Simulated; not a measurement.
# I(V) of Ag(100) / 6.0 Å vacuum / Ag(100), part 2 of 2

Aim: the current through Ag(100) / 6.0 Å vacuum / Ag(100) against voltage, with the density solved under bias.

unnamed code; plane-wave DFT, PBE, PAW files; density and current solved under bias between two reservoirs (Landauer), atoms on ideal sites.

So far. Step 2 (Current against voltage): The biased cycles converged, and the potential of a lead differs from one period to the next by at most 90 meV, more than the few hundredths of an eV wanted.

## Step 4: The same junction, with changed settings: output.current_voltage.fermi_cutoff = 16

A repeat with a changed input, to see how far the result depends on it.

This step: plane-wave DFT, PBE, PAW files; density and current solved under bias between two reservoirs (Landauer), atoms on ideal sites; changed: output.current_voltage.fermi_cutoff = 16.

input.yaml

```yaml
crystal:
  lattice:
    - [2.8893797293, 0.0, 0.0]
    - [0.0, 2.8893797293, 0.0]
    - [0.0, 0.0, 64.9482]
  atoms:
    - { symbol: Ag, position: [0.0, 0.0, 0.1077781986] }
    - { symbol: Ag, position: [0.5, 0.5, 0.1392355754] }
    - { symbol: Ag, position: [0.0, 0.0, 0.1706929522] }
    - { symbol: Ag, position: [0.5, 0.5, 0.202150329] }
    - { symbol: Ag, position: [0.0, 0.0, 0.2336077058] }
    - { symbol: Ag, position: [0.5, 0.5, 0.2650650826] }
    - { symbol: Ag, position: [0.0, 0.0, 0.2965224594] }
    - { symbol: Ag, position: [0.5, 0.5, 0.3279798362] }
    - { symbol: Ag, position: [0.0, 0.0, 0.359437213] }
    - { symbol: Ag, position: [0.5, 0.5, 0.3908945898] }
    - { symbol: Ag, position: [0.0, 0.0, 0.4223519666] }
    - { symbol: Ag, position: [0.5, 0.5, 0.4538093434] }
    - { symbol: Ag, position: [0.5, 0.5, 0.5461906566] }
    - { symbol: Ag, position: [0.0, 0.0, 0.5776480334] }
    - { symbol: Ag, position: [0.5, 0.5, 0.6091054102] }
    - { symbol: Ag, position: [0.0, 0.0, 0.640562787] }
    - { symbol: Ag, position: [0.5, 0.5, 0.6720201638] }
    - { symbol: Ag, position: [0.0, 0.0, 0.7034775406] }
    - { symbol: Ag, position: [0.5, 0.5, 0.7349349174] }
    - { symbol: Ag, position: [0.0, 0.0, 0.7663922942] }
    - { symbol: Ag, position: [0.5, 0.5, 0.797849671] }
    - { symbol: Ag, position: [0.0, 0.0, 0.8293070478] }
    - { symbol: Ag, position: [0.5, 0.5, 0.8607644246] }
    - { symbol: Ag, position: [0.0, 0.0, 0.8922218014] }
kpoints:
  mp_grid: { grid: [7, 7, 1] }
hamiltonian:
  xc: pbe
scf:
  occupations: { method: fermi_dirac, width: 0.1 }
  max_iter: 80
output:
  current_voltage:
    leads: [[5, 7], [17, 19]]
    bias: [0.3, 0.6, 1.0, 1.5, 2.0]
    kmesh: [14, 14]
    de: 0.036
    electrode_ends: [11, 12]
    fermi_cutoff: 16
  write_potential: true
  write_density: true
  volumetric_format: npy
```

Run with:

```console
> dft run input.yaml --threads 4 --pin off --max-ram 15360MiB --backend cpu --events-out ev --progress --plain --runs-dir out
```

Numbers of over 12 decimals in the logs are rounded to 6 here.

The program printed:

```text
[...]
Crystal: 24 atoms, lattice volume = 542.221 Å³
Basis set: ecut = 420 eV, 10541 PW (Γ)
Bands: 274, of which v1, the nominal top of the filled ones, is band 228 counted from 1 (227 counted from 0)
Symmetry: 16 space group operations
[...]
k-points: 10 of 49
[...]
SCF iter   1: F=—  HF=-182171.851114 eV  |F-HF|=—  |Δ(HF+E_count)|=         —  Δρ=2.04e-3  dr2=1.90e0  ethr=1.77e-3  ⟨swp⟩=5.4  Hψ=9130  notcnv=0  defer=213
[...]
SCF iter   8: F=-182171.793758 eV  HF=-182171.793758 eV  |F-HF|=8.47e-9  |Δ(HF+E_count)|=   2.53e-8  Δρ=1.52e-6  dr2=2.35e-8  ethr=2.19e-11  ⟨swp⟩=13.0  Hψ=11636  notcnv=0
SCF 1 converged in 8 iterations: F = -182171.793758 eV  dr2 = 2.35e-8
[...]
bias +0 V, iteration  1: dr2 5.29e-2 eV, mean Fermi level 12.0924 eV
bias +0 V, iteration  2: dr2 6.88e-3 eV, mean Fermi level 12.0873 eV
bias +0 V, iteration  3: dr2 4.74e-4 eV, mean Fermi level 12.0893 eV
bias +0 V, iteration  4: dr2 4.97e-5 eV, mean Fermi level 12.0899 eV
bias +0 V, iteration  5: dr2 2.16e-6 eV, mean Fermi level 12.0902 eV
bias +0 V, iteration  6: dr2 2.55e-7 eV, mean Fermi level 12.0904 eV
bias +0 V, iteration  7: dr2 2.76e-8 eV, mean Fermi level 12.0904 eV
bias +0.3 V, iteration  1: dr2 1.19e1 eV, mean Fermi level 12.0976 eV
bias +0.3 V, iteration  2: dr2 2.43e0 eV, mean Fermi level 12.0904 eV
bias +0.3 V, iteration  3: dr2 1.77e-3 eV, mean Fermi level 12.0906 eV
bias +0.3 V, iteration  4: dr2 4.40e-4 eV, mean Fermi level 12.0901 eV
bias +0.3 V, iteration  5: dr2 1.36e-5 eV, mean Fermi level 12.0902 eV
bias +0.3 V, iteration  6: dr2 1.31e-6 eV, mean Fermi level 12.0902 eV
bias +0.3 V, iteration  7: dr2 5.23e-8 eV, mean Fermi level 12.0902 eV
bias +0.6 V, iteration  1: dr2 1.07e-5 eV, mean Fermi level 12.0899 eV
bias +0.6 V, iteration  2: dr2 7.86e-7 eV, mean Fermi level 12.0898 eV
bias +0.6 V, iteration  3: dr2 1.79e-7 eV, mean Fermi level 12.0898 eV
bias +0.6 V, iteration  4: dr2 3.75e-9 eV, mean Fermi level 12.0898 eV
bias +1 V, iteration  1: dr2 6.90e-5 eV, mean Fermi level 12.0891 eV
bias +1 V, iteration  2: dr2 1.14e-5 eV, mean Fermi level 12.0890 eV
bias +1 V, iteration  3: dr2 2.02e-7 eV, mean Fermi level 12.0890 eV
bias +1 V, iteration  4: dr2 1.76e-7 eV, mean Fermi level 12.0890 eV
bias +1 V, iteration  5: dr2 2.72e-9 eV, mean Fermi level 12.0890 eV
bias +1.5 V, iteration  1: dr2 1.94e-3 eV, mean Fermi level 12.0875 eV
bias +1.5 V, iteration  2: dr2 2.46e-4 eV, mean Fermi level 12.0874 eV
bias +1.5 V, iteration  3: dr2 3.63e-6 eV, mean Fermi level 12.0874 eV
bias +1.5 V, iteration  4: dr2 1.91e-6 eV, mean Fermi level 12.0874 eV
bias +1.5 V, iteration  5: dr2 4.35e-8 eV, mean Fermi level 12.0874 eV
bias +2 V, iteration  1: dr2 2.80e-4 eV, mean Fermi level 12.0860 eV
bias +2 V, iteration  2: dr2 6.95e-5 eV, mean Fermi level 12.0861 eV
bias +2 V, iteration  3: dr2 5.40e-6 eV, mean Fermi level 12.0861 eV
bias +2 V, iteration  4: dr2 1.99e-7 eV, mean Fermi level 12.0861 eV
bias +2 V, iteration  5: dr2 3.54e-8 eV, mean Fermi level 12.0861 eV
transmission: 130 of 1224 steps passed
transmission: 250 of 1224 steps passed
[...]
transmission: 1224 of 1224 steps passed
[...]
SCF converged after 8 iterations
Free energy (F): -182171.793758 eV
[...]
Internal energy: -182171.611483 eV  (E = F + TS)
E sigma→0 (E₀):  -182171.702620 eV
Entropy (-TS):   -0.182275 eV (-7.595 meV/atom)
Fermi energy:    12.079123 eV
[...]
--- Band table (eV; the first three rows and the last of 10) ---
  k-point 0: bands = [... 224 lower, 9.2312, 9.2312, 9.2851, 9.2851, 9.2852, 9.2852, 9.3979, 9.4171, ... 42 higher]
  k-point 1: bands = [... 224 lower, 9.2473, 9.2473, 9.2498, 9.2498, 9.4623, 9.4773, 10.2176, 10.2416, ... 42 higher]
  k-point 2: bands = [... 224 lower, 9.1767, 9.1767, 9.6806, 9.6905, 10.5172, 10.5332, 11.4632, 11.4901, ... 42 higher]
  k-point 9: bands = [... 224 lower, 14.3259, 14.3261, 14.7450, 14.7459, 14.9405, 14.9466, 15.3425, 15.3445, ... 42 higher]
--- Current–voltage curve ---
[...]
electrodes : end at 29.47 and 35.47 Å
  density    : 296 bands, filled at a thermal energy of 1.000e-1 eV; current at 300 K
[...]
At 0 V the conductance is 8.9422e-7 S, 1.0711e13 S/m².
```

Run time: 6.2 min. Hardware: 4 threads of Intel Xeon 6975P-C (Granite Rapids), shared host; peak memory 4.4 GiB.

Cell area 8.349 Å². Current through one cell, I against bias:

```tsv
bias (V)	current through one cell, I (μA)
0.000	0
0.300	0.269
0.600	0.547
1.000	0.952
1.500	1.57
2.000	2.29
```

Curves for up to five of the biases; the window between the two Fermi levels is ±V/2. Table of transmission per spin, zone mean by energy, zero at the mean Fermi level; read off at these points:

```tsv
energy (eV)	0 V	0.3 V	0.6 V	1.5 V	2 V
-1.4	-	-	-	-	0.00273
-1.3	-	-	-	-	0.00294
-1.2	-	-	-	-	0.00325
-1.1	-	-	-	0.00343	0.00352
-1.0	-	-	-	0.00387	0.00392
-0.9	-	-	-	0.00429	0.00433
-0.8	-	-	-	0.00477	0.00467
-0.7	-	-	0.00532	0.00529	0.00527
-0.6	-	-	0.00592	0.00590	0.00587
-0.5	-	0.00661	0.00659	0.00650	0.00648
-0.4	0.00734	0.00729	0.00736	0.00728	0.00731
-0.3	0.00820	0.00820	0.00811	0.00816	0.00820
-0.2	0.00918	0.00917	0.00917	0.00914	0.00905
-0.1	0.0103	0.0103	0.0102	0.0102	0.0103
0.0	0.0115	0.0115	0.0115	0.0115	0.0116
0.1	0.0129	0.0129	0.0129	0.0128	0.0130
0.2	0.0144	0.0145	0.0145	0.0146	0.0149
0.3	0.0163	0.0162	0.0164	0.0165	0.0170
0.4	0.0184	0.0184	0.0184	0.0187	0.0195
0.5	-	0.0207	0.0208	0.0215	0.0232
0.6	-	-	0.0235	0.0248	0.0245
0.7	-	-	0.0267	0.0292	0.0297
0.8	-	-	-	0.0304	0.0361
0.9	-	-	-	0.0360	0.0288
1.0	-	-	-	0.0451	0.0355
1.1	-	-	-	0.0351	0.0272
1.2	-	-	-	-	0.0312
1.3	-	-	-	-	0.0360
1.4	-	-	-	-	0.0419
```

Open channels of the leads at 0 V, zone mean against energy, zero at the Fermi level:

```tsv
energy (eV)	channels left	channels right
-0.432	0.883	0.883
-0.396	0.883	0.883
-0.360	0.923	0.923
-0.324	0.923	0.923
-0.288	0.923	0.923
-0.252	0.923	0.923
-0.216	0.923	0.923
-0.180	0.923	0.923
-0.144	0.883	0.883
-0.108	0.883	0.883
-0.072	0.883	0.883
-0.036	0.923	0.923
0.000	0.923	0.923
0.036	0.923	0.923
0.072	0.923	0.923
0.108	0.923	0.923
0.144	0.883	0.883
0.180	0.883	0.883
0.216	0.923	0.923
0.252	0.923	0.923
0.288	0.923	0.923
0.324	0.944	0.944
0.360	0.985	0.985
0.396	0.985	0.985
0.432	0.985	0.985
```

Table of Hartree potential energy less that at 0 V, planar mean by z:

```tsv
z (Å)	0.3 V (eV)	0.6 V (eV)	1 V (eV)	1.5 V (eV)	2 V (eV)
0.0	5.0e-4	0.00144	0.00106	-0.00172	-0.00523
2.5	0.0696	0.140	0.234	0.349	0.462
5.0	0.135	0.271	0.452	0.677	0.900
7.5	0.149	0.299	0.498	0.745	0.993
10.0	0.150	0.299	0.498	0.746	0.995
12.5	0.149	0.299	0.498	0.746	0.994
15.0	0.149	0.298	0.497	0.743	0.990
17.5	0.149	0.297	0.494	0.740	0.985
20.0	0.148	0.296	0.493	0.737	0.983
22.5	0.148	0.296	0.492	0.736	0.982
25.0	0.148	0.296	0.493	0.738	0.984
27.5	0.147	0.295	0.491	0.734	0.979
30.0	0.149	0.298	0.497	0.743	0.991
32.5	-0.00179	-0.00164	0.00448	0.0220	0.0410
35.0	-0.149	-0.299	-0.498	-0.741	-0.985
37.5	-0.148	-0.296	-0.493	-0.735	-0.979
40.0	-0.149	-0.298	-0.496	-0.741	-0.987
42.5	-0.148	-0.296	-0.492	-0.735	-0.980
45.0	-0.148	-0.295	-0.492	-0.737	-0.983
47.5	-0.148	-0.296	-0.494	-0.740	-0.988
50.0	-0.150	-0.300	-0.500	-0.750	-1.00
52.5	-0.150	-0.301	-0.502	-0.755	-1.01
55.0	-0.150	-0.301	-0.501	-0.753	-1.00
57.5	-0.150	-0.300	-0.499	-0.751	-1.00
60.0	-0.134	-0.269	-0.449	-0.676	-0.904
62.5	-0.0672	-0.135	-0.227	-0.345	-0.463
```

The conductance at 0 V is unchanged within 0.05 %.

## Step 5: Summary of results

```yaml
conductance_at_0_v: 1.1e13 S/m²
current_density_at_0p3_v: 3.22e12 A/m²
current_density_at_0p6_v: 6.56e12 A/m²
current_density_at_1_v: 1.14e13 A/m²
current_density_at_1p5_v: 1.88e13 A/m²
current_density_at_2_v: 2.74e13 A/m²
voltage_drop_at_2_v: 1.97 V
```

**Reading.** The junction passes 2.7e13 A/m² at 2 V and has a conductance of 1.1e13 S/m² at 0 V. With 0.012 G0 per surface cell the junction is in the tunnelling regime. 98.3 % of the bias falls between the cuts in the two leads at 2 V, the rest at the reservoirs. I/V changes by a factor of 1.3 from 0.3 to 2 V: the curve is superlinear. It stays within a tenth of its first value up to 1 V. At such a bias the atoms are still frozen at their places and the functional is that of the ground state; both are approximations. The leads' potential fails to repeat by up to 90 meV, more than the few hundredths of an eV wanted. On every other k-point the current differs by up to 9.6 % (at 2 V), a sign, though no proof, that the mesh serves.

[Logs are printed without paths, hosts, clocks, repeated set-up lines and the standing remarks that a program may print on its own settings, such as how far it seeks lower states.]

[Hosts, paths, dates, database ids (printed as entryN), source tags and the programs' standing remarks are cut or masked in the printed files.]
